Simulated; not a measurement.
# armchair GaN nanoribbon (N = 3, H/H2 edges): bands by functional and under strain, part 3 of 4

Wanted: the relaxed geometry and the bands of the armchair GaN nanoribbon (N = 3, H/H2 edges).

DFT PBE, plane waves, PAW; relaxation of a wire's period (the session's first sound run).

So far, band gap (eV): step 3 (the perfect wire, PBE) 3.56; step 4 (another level of theory, level LDA, cutoff 420 eV, LDA PBE) 3.52; step 5 (levels at the same atoms, level PBEsol, cutoff 420 eV, PBEsol PBE) 3.59; step 6 (another level of theory, level r2SCAN, cutoff 500 eV, r2SCAN PBE) 4.08; step 7 (levels at the same atoms, level HSE06, cutoff 420 eV, HSE06 PBE) 4.73.

## (9) With spin-orbit coupling

This step: DFT PBE, plane waves, fully relativistic PAW; bands of a perfect wire with spin-orbit coupling.

Spin-orbit coupling mixes the spins and splits bands that cross or touch without it, so it can open or close channels. Fully relativistic datasets take the place of the scalar ones. Against the first PBE run of this kind, the mesh along the wire has 9 points against 15.

The input, input.yaml:

```yaml
crystal:
  lattice:
    - [12.34, 0.0, 0.0]
    - [0.0, 9.496, 0.0]
    - [0.0, 0.0, 5.6342887416]
  atoms:
    - { symbol: Ga, position: [0.388680409, 0.5, 0.993496206] }
    - { symbol: Ga, position: [0.664138472, 0.5, 0.972508743] }
    - { symbol: "N", position: [0.39277867, 0.5, 0.320686295] }
    - { symbol: "N", position: [0.64775265, 0.5, 0.341129309] }
    - { symbol: H, position: [0.691495049, 0.584985547, 0.400003275] }
    - { symbol: H, position: [0.691495049, 0.415014453, 0.400003275] }
    - { symbol: H, position: [0.319864418, 0.5, 0.405615939] }
    - { symbol: Ga, position: [0.510082986, 0.5, 0.516476449] }
    - { symbol: "N", position: [0.519323898, 0.5, 0.838238153] }
    - { symbol: H, position: [0.277132001, 0.5, 0.864264202] }
    - { symbol: H, position: [0.723924437, 0.644255063, 0.923248536] }
    - { symbol: H, position: [0.723924437, 0.355744937, 0.923248536] }
kpoints:
  mp_grid: { grid: [1, 1, 9] }
  band_path: { path: ["Γ", Z], npoints: 50 }
scf:
  occupations: { method: fermi_dirac, width: 0.05 }
hamiltonian:
  xc: pbe
  pseudopotentials: { kind: paw_fr }
magnetization:
  noncollinear: true
  spin_orbit: true
```

On the command line:

```
$ dft run input.yaml --threads 8 --pin off --max-ram 16384MiB --backend cpu --events-out ev --progress --plain --runs-dir out
```

Numbers of over 12 decimals in the logs are rounded to 6 here.

Log:

```text
[...]
non-collinear run that drives no moment, with spin-orbit: no starting moment large enough to seed its density (crystal.atoms[].spin), no starting occupations that ask for one, no magnetisation constraint and no magnetic field, so the semilocal B_xc is pinned to zero
Crystal: 12 atoms, lattice volume = 660.230 Å³
Basis set: ecut = 420 eV, 12925 PW (Γ)
Bands: 84, of which v1, the nominal top of the filled ones, is band 60 counted from 1 (59 counted from 0)
Symmetry: 2 space group operations + 2 with time reversal
[...]
k-points: 5 of 9 (time reversal used)
Projection manifold: j_resolved (fully-relativistic pseudo-atomic orbitals)
[...]
SCF iter   1: F=—  HF=-12606.936913 eV  |F-HF|=—  |Δ(HF+E_count)|=         —  Δρ=6.24e-2  dr2=3.24e1  dr2_m=0.00e0 (ungated)  ethr=3.10e-3  |M|=0.00e0 ∫|m|=0.00e0 μB  |m|>n=0.0e0 m-floor=0.0e0 τ_xc=0.0e0  β_m=0.30  ⟨swp⟩=7.6  Hψ=2367  notcnv=0  defer=40
[...]
spin=Noncollinear: Resta preconditioning applied to the charge; magnetization (m_x, m_y, m_z) channels mix plain (no charge-response kernel on spin).
SCF iter   2: F=—  HF=-12598.487340 eV  |F-HF|=—  |Δ(HF+E_count)|=    8.45e0  Δρ=2.43e-2  dr2=3.66e0  dr2_m=0.00e0 (ungated)  ethr=3.10e-3  |M|=0.00e0 ∫|m|=0.00e0 μB  |m|>n=0.0e0 m-floor=0.0e0 τ_xc=0.0e0  β_m=0.35  ⟨swp⟩=3.6  Hψ=956  notcnv=0  defer=92
[...]
SCF iter  10: F=-12597.375639 eV  HF=-12597.375639 eV  |F-HF|=8.18e-8  |Δ(HF+E_count)|=   6.19e-7  Δρ=4.59e-6  dr2=8.65e-8  dr2_m=0.00e0 (ungated)  ethr=1.67e-10  |M|=0.00e0 ∫|m|=0.00e0 μB  |m|>n=0.0e0 m-floor=0.0e0 τ_xc=0.0e0  ⟨swp⟩=20.0  Hψ=3119  notcnv=0
SCF 1 converged in 10 iterations: F = -12597.375639 eV  dr2 = 8.65e-8
[...]
SCF converged after 10 iterations
Magnetization: |M| = 0.0000 μB,  M = (+0.0000, +0.0000, +0.0000) μB
Absolute magnetization: 0.0000 μB (∫|m|)
  site 0: m = (+0.0000, +0.0000, +0.0000) μB, |m| = 0.0000 μB  (R = 0.64 Å)
  site 1: m = (+0.0000, +0.0000, +0.0000) μB, |m| = 0.0000 μB  (R = 0.65 Å)
  site 2: m = (+0.0000, +0.0000, +0.0000) μB, |m| = 0.0000 μB  (R = 0.42 Å)
  site 3: m = (+0.0000, +0.0000, +0.0000) μB, |m| = 0.0000 μB  (R = 0.42 Å)
  site 4: m = (+0.0000, +0.0000, +0.0000) μB, |m| = 0.0000 μB  (R = 0.42 Å)
  site 5: m = (+0.0000, +0.0000, +0.0000) μB, |m| = 0.0000 μB  (R = 0.42 Å)
  site 6: m = (+0.0000, +0.0000, +0.0000) μB, |m| = 0.0000 μB  (R = 0.42 Å)
  site 7: m = (+0.0000, +0.0000, +0.0000) μB, |m| = 0.0000 μB  (R = 0.75 Å)
  site 8: m = (+0.0000, +0.0000, +0.0000) μB, |m| = 0.0000 μB  (R = 0.75 Å)
  site 9: m = (+0.0000, +0.0000, +0.0000) μB, |m| = 0.0000 μB  (R = 0.64 Å)
  site 10: m = (+0.0000, +0.0000, +0.0000) μB, |m| = 0.0000 μB  (R = 0.65 Å)
  site 11: m = (+0.0000, +0.0000, +0.0000) μB, |m| = 0.0000 μB  (R = 0.65 Å)
Free energy (F): -12597.375639 eV
[...]
Internal energy: -12597.375639 eV  (E = F + TS)
E sigma→0 (E₀):  -12597.375639 eV
Fermi energy:    -1.845044 eV
[...]
--- Band table (eV; the first three rows and the last of 5) ---
  k-point 0: bands = [... 56 lower, -4.7839, -4.7839, -3.6024, -3.6024, -0.0324, -0.0324, 0.4760, 0.4760, ... 20 higher]
  k-point 1: bands = [... 56 lower, -4.8069, -4.8007, -3.6431, -3.6429, -0.0404, -0.0391, 0.4854, 0.4855, ... 20 higher]
  k-point 2: bands = [... 56 lower, -4.8094, -4.8088, -3.7515, -3.7512, -0.0340, -0.0318, 0.5190, 0.5192, ... 20 higher]
  k-point 4: bands = [... 56 lower, -4.7664, -4.7663, -3.9904, -3.9903, 0.1034, 0.1042, 0.6413, 0.6419, ... 20 higher]
```

Wall time 27 s (8 threads of AMD EPYC 9R45, shared host); peak memory 6.2 GiB; 3.6 min of CPU time.

Numbers from this step:

| Item | Value |
| --- | --- |
| band gap | 3.560 eV |

Electronic bands along the path, in eV, zero at the Fermi level:

```tsv
point	band 57	band 58	band 59	band 60	band 61	band 62	band 63	band 64
Γ	-2.94	-2.94	-1.76	-1.76	1.81	1.81	2.32	2.32
halfway	-2.96	-2.96	-1.94	-1.94	1.82	1.82	2.38	2.38
Z	-2.92	-2.92	-2.16	-2.16	1.96	1.96	2.50	2.50
```

The gap is 3.56 eV, against 3.56 eV under PBE at the relaxed period, with no moment.

## (10) Strain along the wire, period over the relaxed period 1.06

This step: DFT PBE, plane waves, PAW; relaxation at a fixed period.

The period is set to 1.06 times the relaxed one and the atoms relax within it: strain changes bond lengths and angles, which shifts the bands against each other. Against the first PBE run of this kind, the mesh along the wire has 11 points against 15.

The cell differs from the one that the last finished run ended in (c 5.634 → 5.972 Å).

The input, input.yaml:

```yaml
crystal:
  lattice:
    - [12.34, 0.0, 0.0]
    - [0.0, 9.496, 0.0]
    - [0.0, 0.0, 5.9723460661]
  atoms:
    - { symbol: Ga, position: [0.388680409, 0.5, 0.993496206], spin: 0.5 }
    - { symbol: Ga, position: [0.664138472, 0.5, 0.972508743], spin: -0.5 }
    - { symbol: "N", position: [0.39277867, 0.5, 0.320686295], spin: 0.5 }
    - { symbol: "N", position: [0.64775265, 0.5, 0.341129309], spin: -0.5 }
    - { symbol: H, position: [0.691495049, 0.584985547, 0.400003275] }
    - { symbol: H, position: [0.691495049, 0.415014453, 0.400003275] }
    - { symbol: H, position: [0.319864418, 0.5, 0.405615939] }
    - { symbol: Ga, position: [0.510082986, 0.5, 0.516476449] }
    - { symbol: "N", position: [0.519323898, 0.5, 0.838238153] }
    - { symbol: H, position: [0.277132001, 0.5, 0.864264202] }
    - { symbol: H, position: [0.723924437, 0.644255063, 0.923248536] }
    - { symbol: H, position: [0.723924437, 0.355744937, 0.923248536] }
magnetization:
  spin_polarized: true
kpoints:
  mp_grid: { grid: [1, 1, 11] }
  band_path: { path: ["Γ", Z], npoints: 50 }
scf:
  occupations: { method: fermi_dirac, width: 0.05 }
hamiltonian:
  xc: pbe
relax:
  max_steps: 40
  f_tol: 0.02
output:
  stress: true
```

Log:

```text
Warning: output.stress: scf.convergence.dr2_threshold = 1e-7 eV (the SCF's general default) is looser than the 1.2e-9 eV advised for a printed stress (1e-10 eV for each atom of the cell: 12). What an SCF threshold leaves in a stress goes as its square root, and in the free energy as the threshold itself, and one threshold admits the most on a small cell: [figures from the program's tests cut] Every solve of this run  [...]
[...]
Crystal: 12 atoms, lattice volume = 699.843 Å³
Basis set: ecut = 420 eV, 13653 PW (Γ), exchange–correlation on 180×128×80 points (8 copies of the dense FFT grid, shifted against one another)
Bands: 43, of which v1, the nominal top of the filled ones, is band 30 counted from 1 (29 counted from 0)
Symmetry: 2 space group operations
[...]
k-points: 6 of 11 (time reversal used)
[...]
Starting moments: Σ|m| = 2 μB on 4 of 12 sites
[...]
SCF iter   1: F=—  HF=-12605.753195 eV  |F-HF|=—  |Δ(HF+E_count)|=         —  Δρ=3.31e-2 (↑3.24e-2 ↓3.31e-2)  dr2=3.20e1  dr2_m=1.21e0  M=0.000 μB ∫|m|=0.253 μB  β_m=0.30  ethr=3.10e-3  ⟨swp⟩=6.5  Hψ=2404  notcnv=0  defer=23
[...]
SCF iter  15: F=-12596.784396 eV  HF=-12596.784396 eV  |F-HF|=1.52e-9  |Δ(HF+E_count)|=   1.61e-9  Δρ=6.53e-7 (↑4.22e-7 ↓6.53e-7)  dr2=2.42e-9  dr2_m=1.43e-9  M=0.000 μB ∫|m|=0.000 μB  ethr=3.47e-11  ⟨swp⟩=2.0  Hψ=919  notcnv=0
[...]
SCF 1 converged in 15 iterations: F = -12596.784396 eV  dr2 = 2.42e-9
[...]
relax step   1: F+E_penalty+E_count = -12596.78439638 eV  Δ(F+E_penalty+E_count) = +0.000e0 eV  max|allowed force component| = 9.432e-1 eV/Å  Δτ_max = 0.0000 Å  (15 SCF iters, dr2 threshold 1.00e-5 eV, accepted)
[...]
SCF iter   9: F=-12596.947143 eV  HF=-12596.947143 eV  |F-HF|=1.92e-9  |Δ(HF+E_count)|=   8.98e-8  Δρ=1.33e-6 (↑1.33e-6 ↓1.33e-6)  dr2=9.67e-9  dr2_m=7.37e-9  M=0.000 μB ∫|m|=0.000 μB  ethr=3.27e-10  ⟨swp⟩=1.0  Hψ=1342  notcnv=0
[...]
SCF 2 converged in 9 iterations: F = -12596.947143 eV  dr2 = 9.67e-9
relax step   2: F+E_penalty+E_count = -12596.94714276 eV  Δ(F+E_penalty+E_count) = -1.627e-1 eV  max|allowed force component| = 7.218e-1 eV/Å  Δτ_max = 0.1098 Å  (9 SCF iters, dr2 threshold 5.56e-5 eV, accepted)
SCF iter   1: F=—  HF=-12596.996804 eV  |F-HF|=—  |Δ(HF+E_count)|=         —  Δρ=2.67e-3 (↑2.37e-3 ↓2.67e-3)  dr2=7.16e-2  dr2_m=1.57e-2  M=0.000 μB ∫|m|=0.018 μB  β_m=0.30  ethr=9.36e-4  ⟨swp⟩=3.8  Hψ=1240  notcnv=0  defer=88
[...]
SCF iter   9: F=-12596.990510 eV  HF=-12596.990510 eV  |F-HF|=8.53e-10  |Δ(HF+E_count)|=   6.17e-8  Δρ=1.30e-6 (↑1.30e-6 ↓1.21e-6)  dr2=1.05e-8  dr2_m=6.61e-9  M=0.000 μB ∫|m|=0.000 μB  ethr=2.22e-10  ⟨swp⟩=1.0  Hψ=1346  notcnv=0
[...]
SCF 3 converged in 9 iterations: F = -12596.990510 eV  dr2 = 1.05e-8
relax step   3: F+E_penalty+E_count = -12596.99051015 eV  Δ(F+E_penalty+E_count) = -4.337e-2 eV  max|allowed force component| = 1.550e-1 eV/Å  Δτ_max = 0.0900 Å  (9 SCF iters, dr2 threshold 3.26e-5 eV, accepted)
[...]
relax step   4: F+E_penalty+E_count = -12596.99294170 eV  Δ(F+E_penalty+E_count) = -2.432e-3 eV  max|allowed force component| = 3.479e-2 eV/Å  Δτ_max = 0.0162 Å  (9 SCF iters, dr2 threshold 1.50e-6 eV, accepted)
SCF iter   1: F=—  HF=-12596.993122 eV  |F-HF|=—  |Δ(HF+E_count)|=         —  Δρ=1.36e-4 (↑1.36e-4 ↓1.28e-4)  dr2=3.00e-4  dr2_m=1.24e-5  M=0.000 μB ∫|m|=0.001 μB  β_m=0.30  ethr=7.45e-6  ⟨swp⟩=2.0  Hψ=1136  notcnv=0  defer=88
[...]
SCF iter   9: F=-12596.993149 eV  HF=-12596.993149 eV  |F-HF|=4.18e-11  |Δ(HF+E_count)|=  7.28e-11  Δρ=6.29e-8 (↑6.29e-8 ↓5.81e-8)  dr2=2.53e-11  dr2_m=1.49e-11  M=0.000 μB ∫|m|=0.000 μB  ethr=1.03e-12  ⟨swp⟩=1.0  Hψ=1352  notcnv=0
[...]
SCF 5 converged in 9 iterations: F = -12596.993149 eV  dr2 = 2.53e-11
relax step   5: F+E_penalty+E_count = -12596.99314930 eV  Δ(F+E_penalty+E_count) = -2.076e-4 eV  max|allowed force component| = 1.095e-2 eV/Å  Δτ_max = 0.0065 Å  (9 SCF iters, accepted)
[...]
the band table was solved once a step of the walk had ended and its energy, with any forces and stress, was formed, with the checks that follow a solve (3506 applications of the Hamiltonian). They found nothing against the state; the energy, forces and stress were not computed again (output.eigenvalues in the input reference)
[...]
SCF converged after 9 iterations
Magnetization: 0.0000 μB (30.0000 up, 30.0000 down)
Absolute magnetization: 0.0000 μB (∫|ρ↑−ρ↓|, with the PAW one-centre terms)
[...]
Per-site moments (μB) at R_I (Å): [(-5.017601907071024e-9, 0.644082), (6.644021226564242e-9, 0.651020), (-3.4235160210115545e-10, 0.421047), (-1.3593560662258802e-7, 0.423240), (2.610252848867073e-8, 0.423240), (2.6102528478180146e-8, 0.423240), (4.1504169701317396e-8, 0.421047), (5.8206679527823184e-9, 0.757182), (-2.76440046062971e-7, 0.758916), (1.4069642667252877e-7, 0.644082), (4.534280867783319e-8, 0.651020), (4.5342808705457104e-8, 0.651020)]
Free energy (F): -12596.993149 eV
[...]
Internal energy: -12596.993149 eV  (E = F + TS)
E sigma→0 (E₀):  -12596.993149 eV
Fermi energy:    -2.061363 eV
[...]
--- Forces (eV/Å), atoms counted from 1 ---
  atom   1  Ga    -0.00441336     0.00000000    -0.00203590
  atom   2  Ga     0.00042988     0.00000000     0.00450077
  atom   3  N      0.00489633     0.00000000     0.01095124
  atom   4  N      0.00855028     0.00000000    -0.00429992
  atom   5  H     -0.00101494     0.00083598     0.00113681
  atom   6  H     -0.00101494    -0.00083598     0.00113681
  atom   7  H     -0.00501800     0.00000000    -0.00959087
  atom   8  Ga    -0.00265099     0.00000000     0.00623883
  atom   9  N     -0.00053884     0.00000000    -0.00981857
  atom  10  H      0.00065126     0.00000000     0.00340658
  atom  11  H      0.00006109    -0.00178471    -0.00081364
  atom  12  H      0.00006109     0.00178471    -0.00081364
  max |Σ_I F_I| component: 1.52e-6 eV/Å
--- Stress (GPa, compression-positive) ---
        0.008521       0.000000       0.000061
        0.000000       0.008391       0.000000
        0.000061       0.000000      -1.161308
  P = ⅓ Tr σ = -0.3815 GPa (-3.815 kbar)
--- Band table (eV; the first three rows and the last of 12) ---
  k-point 0 ↑: bands = [... 26 lower, -5.4367, -4.8878, -4.7529, -3.7474, -0.3437, 0.2458, 0.7091, 1.0577, ... 9 higher]
  k-point 1 ↑: bands = [... 26 lower, -5.4618, -4.8856, -4.7708, -3.7737, -0.3414, 0.2649, 0.7332, 1.0526, ... 9 higher]
  k-point 2 ↑: bands = [... 26 lower, -5.5396, -4.8771, -4.8239, -3.8462, -0.3223, 0.3194, 0.7855, 1.0350, ... 9 higher]
  k-point 5 ↓: bands = [... 26 lower, -5.5134, -5.1058, -4.8102, -4.1122, -0.1060, 0.4946, 0.5655, 0.8980, ... 9 higher]
--- Relaxed structure (5 steps of the walk, 5 accepted, 0 SCFs on fresh bases) ---
  F+E_penalty+E_count = -12596.99314930 eV   max|allowed force component| = 1.095e-2 eV/Å
  atoms:
    - { symbol: Ga, position: [0.395042, 0.5, 1.000247] }
    - { symbol: Ga, position: [0.660451, 0.5, 0.976133] }
    - { symbol: N, position: [0.399983, 0.5, 0.313279] }
    - { symbol: N, position: [0.643141, 0.5, 0.334765] }
    - { symbol: H, position: [0.689235, 0.584918, 0.381816] }
    - { symbol: H, position: [0.689235, 0.415082, 0.381816] }
    - { symbol: H, position: [0.324020, 0.5, 0.380921] }
    - { symbol: Ga, position: [0.510045, 0.5, 0.520036] }
    - { symbol: N, position: [0.519126, 0.5, 0.827517] }
    - { symbol: H, position: [0.279050, 0.5, 0.895780] }
    - { symbol: H, position: [0.720631, 0.645190, 0.943305] }
    - { symbol: H, position: [0.720631, 0.354810, 0.943305] }
```

Wall time 14 s (8 threads); peak memory 2.7 GiB; 1.8 min of CPU time.

Step by step:

```tsv
step	energy less that of the first step (eV)	largest force component (eV/Å)
1	0.0000	0.9432
2	-0.1627	0.7218
3	-0.2061	0.1550
4	-0.2085	0.0348
5	-0.2088	0.0110
```

Forces are held to the 2 operations that the run works with; a distortion that breaks them can't arise in this run.

The atoms that moved most (Å):

```tsv
atom	dx	dy	dz	length
H10	0.024	0.000	0.188	0.190
H7	0.051	0.000	-0.147	0.156
H12	-0.041	-0.009	0.120	0.127
H11	-0.041	0.009	0.120	0.127
H5	-0.028	-0.001	-0.109	0.112
H6	-0.028	0.001	-0.109	0.112
N3	0.089	0.000	-0.044	0.099
Ga1	0.079	0.000	0.040	0.088
```

The relaxed structure:

```xyz
12
Lattice="12.3400 0.0000 0.0000 0.0000 9.4960 0.0000 0.0000 0.0000 5.9723" Properties=species:S:1:pos:R:3
Ga    4.8748    4.7480    5.9738
Ga    8.1500    4.7480    5.8298
N     4.9358    4.7480    1.8710
N     7.9364    4.7480    1.9993
H     8.5052    5.5544    2.2803
H     8.5052    3.9416    2.2803
H     3.9984    4.7480    2.2750
Ga    6.2939    4.7480    3.1058
N     6.4060    4.7480    4.9422
H     3.4435    4.7480    5.3499
H     8.8926    6.1267    5.6337
H     8.8926    3.3693    5.6337
```

Numbers from this step:

```yaml
band_gap: 3.404 eV
```

Electronic bands along the path, in eV, zero at the Fermi level:

```tsv
point	up 30	up 31	up 32	up 33	down 30	down 31	down 32	down 33
Γ	-1.69	1.72	2.31	2.77	-1.69	1.72	2.31	2.77
halfway	-1.86	1.78	2.44	2.84	-1.86	1.78	2.44	2.84
Z	-2.06	1.96	2.55	2.64	-2.06	1.96	2.55	2.64
```

The gap is 3.40 eV, against 3.56 eV under PBE at the relaxed period, with no moment.

(Part 3 of 4 ends here.)

[Logs are printed without paths, hosts, clocks, repeated set-up lines and the standing remarks that a program may print on its own settings, such as how far it seeks lower states.]

[Hosts, paths, dates, database ids (printed as entryN), source tags and the programs' standing remarks are cut or masked in the printed files.]
